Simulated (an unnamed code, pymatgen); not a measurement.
# An unknown phase: cell and symmetry from its lines

Radiation: Cu Kα (mean) X-rays, λ = 1.54184 Å. One phase. Its formula is NiSn5. Its calculated density is 7.84 g/cm³.

Simulated with pymatgen: kinematic powder X-ray diffraction, neutral independent atoms without anomalous dispersion, Lorentz-polarisation factor of an unpolarised beam without monochromator; no thermal factor. The library's third form-factor coefficient of Sn was corrected from 2.118 to 2.78. Listed are all lines between 0° and 65°, the first 18.

2θ in degrees (relative intensity): 17.364 (0.9), 18.334 (0.5), 25.356 (5.6), 32.036 (24), 35.143 (26), 36.665 (100), 37.160 (1.6), 39.918 (0.1), 48.284 (15), 49.860 (1.4), 52.072 (1.2), 53.195 (1.4), 53.852 (0.1), 57.103 (17), 57.377 (0.6), 60.161 (0.1), 62.459 (1.4), 64.050 (19)

Find the lattice, the cell and the symmetry.

The lines index on hexagonal axes, where 1/d² = 4(h² + hk + k²)/(3a²) + l²/c². Least squares over the listed lines gives 4/(3a²) = 0.042707 and 1/c² = 0.038338 Å⁻².

| 2θ (°) | 1/d² obs | hkl | 1/d² calc |
| --- | --- | --- | --- |
| 17.364 | 0.03834 | 001 | 0.03834 |
| 18.334 | 0.04271 | 100 | 0.04271 |
| 25.356 | 0.08105 | 101 | 0.08104 |
| 32.036 | 0.12812 | 110 | 0.12812 |
| 35.143 | 0.15335 | 002 | 0.15335 |
| 36.665 | 0.16646 | 111 | 0.16646 |
| 37.160 | 0.17082 | 200 | 0.17083 |
| 39.918 | 0.19605 | 102 | 0.19606 |
| 48.284 | 0.28147 | 112 | 0.28147 |
| 49.860 | 0.29895 | 210 | 0.29895 |
| 52.072 | 0.32418 | 202 | 0.32418 |
| 53.195 | 0.33728 | 211 | 0.33728 |
| 53.852 | 0.34504 | 003 | 0.34504 |
| 57.103 | 0.38436 | 300 | 0.38436 |
| 57.377 | 0.38775 | 103 | 0.38775 |
| 60.161 | 0.42270 | 301 | 0.42270 |
| 62.459 | 0.45230 | 212 | 0.45230 |
| 64.050 | 0.47316 | 113 | 0.47316 |

Cell: a = 5.5875 Å, c = 5.1072 Å; volume 138.1 Å³.

In the true structure no condition holds for general hkl: the lattice is primitive. The space group sets no further condition on zones or rows. Absences alone leave P3, P-3, P312, P321, P3m1, P31m, P-31m, P-3m1, P6, P-6, P6/m, P622, P6mm, P-6m2, P-62m and P6/mmm; intensities must choose among them.

Z = ρV/(1.6605 M) = 7.84 × 138.1/(1.6605 × 652.24) = 1.00, so Z = 1.

The structure behind the pattern is NiSn₅ in P-62m (no. 189):

| site | atom | x | y | z |
| --- | --- | --- | --- | --- |
| 2d | Sn | 1/3 | 2/3 | 1/2 |
| 3f | Sn | 0 | 0.6884 | 0 |
| 1b | Ni | 0 | 0 | 1/2 |

The structure is made up (other elements in a known structure type) and was relaxed with DFT (PBEsol) in that symmetry; it need not be stable.

Measured cost of the runs behind these results (NiSn5), all on 4 threads of Arm Neoverse V1, shared host:

| program | run | level | atoms | k-mesh | cutoff | wall time |
| --- | --- | --- | --- | --- | --- | --- |
| pymatgen | X-ray powder pattern | – | – | – | – | 1.4 s |
| unnamed code | cell relaxation | PBEsol, spin-polarised | 6 | 6×6×5 | 420 eV | 73 s |

[A formula made up here can match a known compound.]
